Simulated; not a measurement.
# GeCl2 (model cell, started as fluorite): phonons and vibrational spectra, part 3 of 3

Aim: the vibrations of GeCl2 (model cell, started as fluorite), their spectra, and whether the structure is stable.

DFT PBEsol, scalar-relativistic, plane waves, PAW.

So far. Step 3 (Tight relaxation): The forces vanish by symmetry and the pressure is -0.009 GPa, within the tolerances set. The cell now holds 22.78 Å³/atom. Step 4 (Modes at Γ): Before it was imposed, the acoustic sum rule was missed by 7.1e-5 eV/Å² and the charge sum rule by 9.0e-4 e. Small misses are needed for a sound result but don't prove that mesh and cutoff are converged. The lowest optical mode is imaginary, 57.9i cm⁻¹, so the energy falls along it. The relaxed cell has a = 6.490 Å (conventional setting).

The structure was built from a prototype and need not be the compound's stable phase.

### Step 5. Response at finite wavevector (continued)

The partial phonon density of states has structure finer than the step of the table below, so its rows give means over 10 cm⁻¹, whole bins alone (the curve runs from -92.7 to 250 cm⁻¹). Peaks (cm⁻¹: height): Cl -73.3: 0.0214, 43.3: 0.0287, 92.9: 0.0274, 177.1: 0.0872, 224.6: 0.0375; Ge -73.3: 0.0964, 90.8: 0.0164, 136.1: 0.0285.

Phonopy on the run's constants, 15x15x15 mesh, Gaussian sigma 2.5 cm-1. Interpolated from a 4×4×4 q mesh. The partial phonon density of states by wavenumber; means over each step; values in 1/cm⁻¹/cell:

| wavenumber (cm⁻¹) | Cl | Ge |
| --- | --- | --- |
| -80 | 0.00970 | 0.0368 |
| -70 | 0.0189 | 0.0700 |
| -60 | 0.0196 | 0.0305 |
| -50 | 0.00935 | 0.00526 |
| -40 | 0.00198 | 2.0e-4 |
| -30 | 6.5e-4 | 3.5e-4 |
| -20 | 2.5e-4 | 3.1e-4 |
| -10 | 7.9e-5 | 9.7e-5 |
| 0 | 9.6e-5 | 8.8e-5 |
| 10 | 5.6e-4 | 4.1e-4 |
| 20 | 0.00414 | 0.00263 |
| 30 | 0.00859 | 0.00351 |
| 40 | 0.0244 | 0.00754 |
| 50 | 0.0248 | 0.00942 |
| 60 | 0.0191 | 0.00850 |
| 70 | 0.0159 | 0.00751 |
| 80 | 0.0189 | 0.0101 |
| 90 | 0.0219 | 0.0150 |
| 100 | 0.0250 | 0.0147 |
| 110 | 0.0210 | 0.00782 |
| 120 | 0.0151 | 0.00506 |
| 130 | 0.0125 | 0.0103 |
| 140 | 0.0241 | 0.0212 |
| 150 | 0.0293 | 0.0109 |
| 160 | 0.0338 | 0.00525 |
| 170 | 0.0509 | 0.00193 |
| 180 | 0.0706 | 0.00207 |
| 190 | 0.0290 | 3.7e-4 |
| 200 | 0.0101 | 8.5e-4 |
| 210 | 0.0218 | 0.00424 |
| 220 | 0.0332 | 0.00508 |
| 230 | 0.0236 | 0.00152 |
| 240 | 8.3e-4 | 2.0e-5 |

Symmetry leaves 8 wavevectors to solve. The lowest mode among them, the acoustic zeros apart, lies at q = (0, 0.25, 0.25) and is imaginary, 78.6i cm⁻¹, so the energy falls along it. Between them the interpolated path dips to 83i cm⁻¹.

### Step 6. Another isotope, element Cl, natural mass 35.45 amu

An isotope changes the mass and not the force constants, so no new electronic calculation is needed; the shifts show which modes move this element.

The same force constants with the mass of Cl changed from 35.450 to 36.966 u (phonopy, no LO-TO term). Both lists are sorted by frequency; levels can cross, so a row need not hold one and the same mode. Modes under 3 cm⁻¹ are left out. Isotope shifts, by row:

| q | rank | natural mass (cm⁻¹) | changed mass (cm⁻¹) |
| --- | --- | --- | --- |
| 0 0 0 | 1 | -57.92 | -57.32 |
| 0 0 0 | 2 | -57.92 | -57.32 |
| 0 0 0 | 3 | -57.92 | -57.32 |
| 0 0 0 | 7 | 197.7 | 193.6 |
| 0 0 0 | 8 | 197.7 | 193.6 |
| 0 0 0 | 9 | 197.7 | 193.6 |
| 0 0 0.25 | 1 | -62.03 | -61.84 |
| 0 0 0.25 | 2 | -62.03 | -61.84 |
| 0 0 0.25 | 3 | 70.59 | 69.34 |
| 0 0 0.25 | 4 | 70.59 | 69.34 |
| 0 0 0.25 | 5 | 79.02 | 78.35 |
| 0 0 0.25 | 6 | 172.6 | 169.1 |
| 0 0 0.25 | 7 | 184.7 | 180.9 |
| 0 0 0.25 | 8 | 184.7 | 180.9 |
| 0 0 0.25 | 9 | 209.4 | 206.7 |
| 0 0 -0.5 | 1 | -72.19 | -72.03 |
| 0 0 -0.5 | 2 | -72.19 | -72.03 |
| 0 0 -0.5 | 3 | 87.67 | 86.88 |
| 0 0 -0.5 | 4 | 112.2 | 110.2 |
| 0 0 -0.5 | 5 | 112.2 | 110.2 |
| 0 0 -0.5 | 6 | 162.7 | 160.7 |
| 0 0 -0.5 | 7 | 164.9 | 161.5 |
| 0 0 -0.5 | 8 | 164.9 | 161.5 |
| 0 0 -0.5 | 9 | 187.2 | 183.3 |
| 0 0.25 0.25 | 1 | -78.61 | -78.04 |
| 0 0.25 0.25 | 2 | -78.61 | -78.04 |
| 0 0.25 0.25 | 3 | 28.1 | 27.72 |
| 0 0.25 0.25 | 4 | 28.1 | 27.72 |
| 0 0.25 0.25 | 5 | 123.1 | 122.3 |
| 0 0.25 0.25 | 6 | 143.3 | 140.3 |
| 0 0.25 0.25 | 7 | 185.6 | 181.8 |
| 0 0.25 0.25 | 8 | 185.6 | 181.8 |
| 0 0.25 0.25 | 9 | 228.3 | 225 |

A mode of this element alone would shift by -2.07 %. The highest zone-centre frequency without the field goes from 197.7 to 193.6 cm⁻¹ (-2.1 %).

### Step 7. Isotope substitution, element Ge, natural mass 72.63 amu

The same for Ge, from 72.63 to 75.92 u.

The same force constants with the mass of Ge changed from 72.630 to 75.921 u (phonopy, no LO-TO term). Both lists are sorted by frequency; levels can cross, so a row need not hold one and the same mode. Modes under 3 cm⁻¹ are left out. Isotope shifts, by row:

| q | rank | natural mass (cm⁻¹) | changed mass (cm⁻¹) |
| --- | --- | --- | --- |
| 0 0 0 | 1 | -57.92 | -57.3 |
| 0 0 0 | 2 | -57.92 | -57.3 |
| 0 0 0 | 3 | -57.92 | -57.3 |
| 0 0 0 | 7 | 197.7 | 197.7 |
| 0 0 0 | 8 | 197.7 | 197.7 |
| 0 0 0 | 9 | 197.7 | 197.7 |
| 0 0 0.25 | 1 | -62.03 | -60.87 |
| 0 0 0.25 | 2 | -62.03 | -60.87 |
| 0 0 0.25 | 3 | 70.59 | 70.36 |
| 0 0 0.25 | 4 | 70.59 | 70.36 |
| 0 0 0.25 | 5 | 79.02 | 77.96 |
| 0 0 0.25 | 6 | 172.6 | 172.5 |
| 0 0 0.25 | 7 | 184.7 | 184.7 |
| 0 0 0.25 | 8 | 184.7 | 184.7 |
| 0 0 0.25 | 9 | 209.4 | 207.7 |
| 0 0 -0.5 | 1 | -72.19 | -70.77 |
| 0 0 -0.5 | 2 | -72.19 | -70.77 |
| 0 0 -0.5 | 3 | 87.67 | 86.54 |
| 0 0 -0.5 | 4 | 112.2 | 112 |
| 0 0 -0.5 | 5 | 112.2 | 112 |
| 0 0 -0.5 | 6 | 162.7 | 161.2 |
| 0 0 -0.5 | 7 | 164.9 | 164.9 |
| 0 0 -0.5 | 8 | 164.9 | 164.9 |
| 0 0 -0.5 | 9 | 187.2 | 187.2 |
| 0 0.25 0.25 | 1 | -78.61 | -77.5 |
| 0 0.25 0.25 | 2 | -78.61 | -77.5 |
| 0 0.25 0.25 | 3 | 28.1 | 27.89 |
| 0 0.25 0.25 | 4 | 28.1 | 27.89 |
| 0 0.25 0.25 | 5 | 123.1 | 121.3 |
| 0 0.25 0.25 | 6 | 143.3 | 143.3 |
| 0 0.25 0.25 | 7 | 185.6 | 185.6 |
| 0 0.25 0.25 | 8 | 185.6 | 185.6 |
| 0 0.25 0.25 | 9 | 228.3 | 226.7 |

A mode of this element alone would shift by -2.19 %. The highest zone-centre frequency without the field goes from 197.7 to 197.7 cm⁻¹ (+0.0 %).

### Step 8. Results

```yaml
space_group_after_relaxation_within_0p01_a: Fm-3m
volume_per_atom: 22.8 Å³
gap_on_the_k_mesh: 2.41 eV
highest_optical_mode_at_the_zone_centre_no_lo_to_term: 198 cm⁻¹
top_of_the_zone_centre_spectrum_with_the_field: 224 cm⁻¹
lowest_optical_zone_centre_mode: -57.9 cm⁻¹
mean_high_frequency_dielectric_constant: 6.17
largest_born_charge_third_of_the_trace: 4.06 e
lowest_mode_on_the_q_mesh_acoustic_modes_at_gamma_apart: -78.6 cm⁻¹
highest_frequency_on_the_path_or_at_a_solved_wavevector: 234 cm⁻¹
imaginary_modes_on_the_4x4x4_q_mesh: yes
```

Modes are clearly imaginary (beyond 10i cm⁻¹) at 8 of the 8 irreducible wavevectors, most at q = (0, 0.25, 0.25) (78.6i cm⁻¹), so this structure is not a minimum of the energy. Without the field, the optical modes at Γ span -58 to 198 cm⁻¹ (negative means imaginary). The highest mode in this list at Γ, 197.7 cm⁻¹, is mostly motion of Cl (100 % of the kinetic energy). With the macroscopic field of the longitudinal modes the top of the zone-centre spectrum lies at 224 cm⁻¹, against 198 cm⁻¹ without it. Averaged over orientations, the strongest Raman line at 532 nm and 300 K is at 198 cm⁻¹. The program warns that the interpolation holds no quadrupole term, so branches close to Γ can be off in this crystal. The starting cell was built on a prototype and not taken from a measurement, so the phase need not exist. These are harmonic frequencies at zero temperature: anharmonic shifts, linewidths and thermal expansion are left out.

The run (DFPT phonons, PBEsol, GeCl2, 3 atoms, k-mesh 8×8×8, cutoff 420 eV, q-mesh 4×4×4) took 2.1 min on 4 threads of Arm Neoverse V2, shared host.

[Logs are printed without paths, hosts, clocks, repeated set-up lines and the standing remarks that a program may print on its own settings, such as how far it seeks lower states.]

[Hosts, paths, dates, database ids (printed as entryN), source tags and the programs' standing remarks are cut or masked in the printed files.]
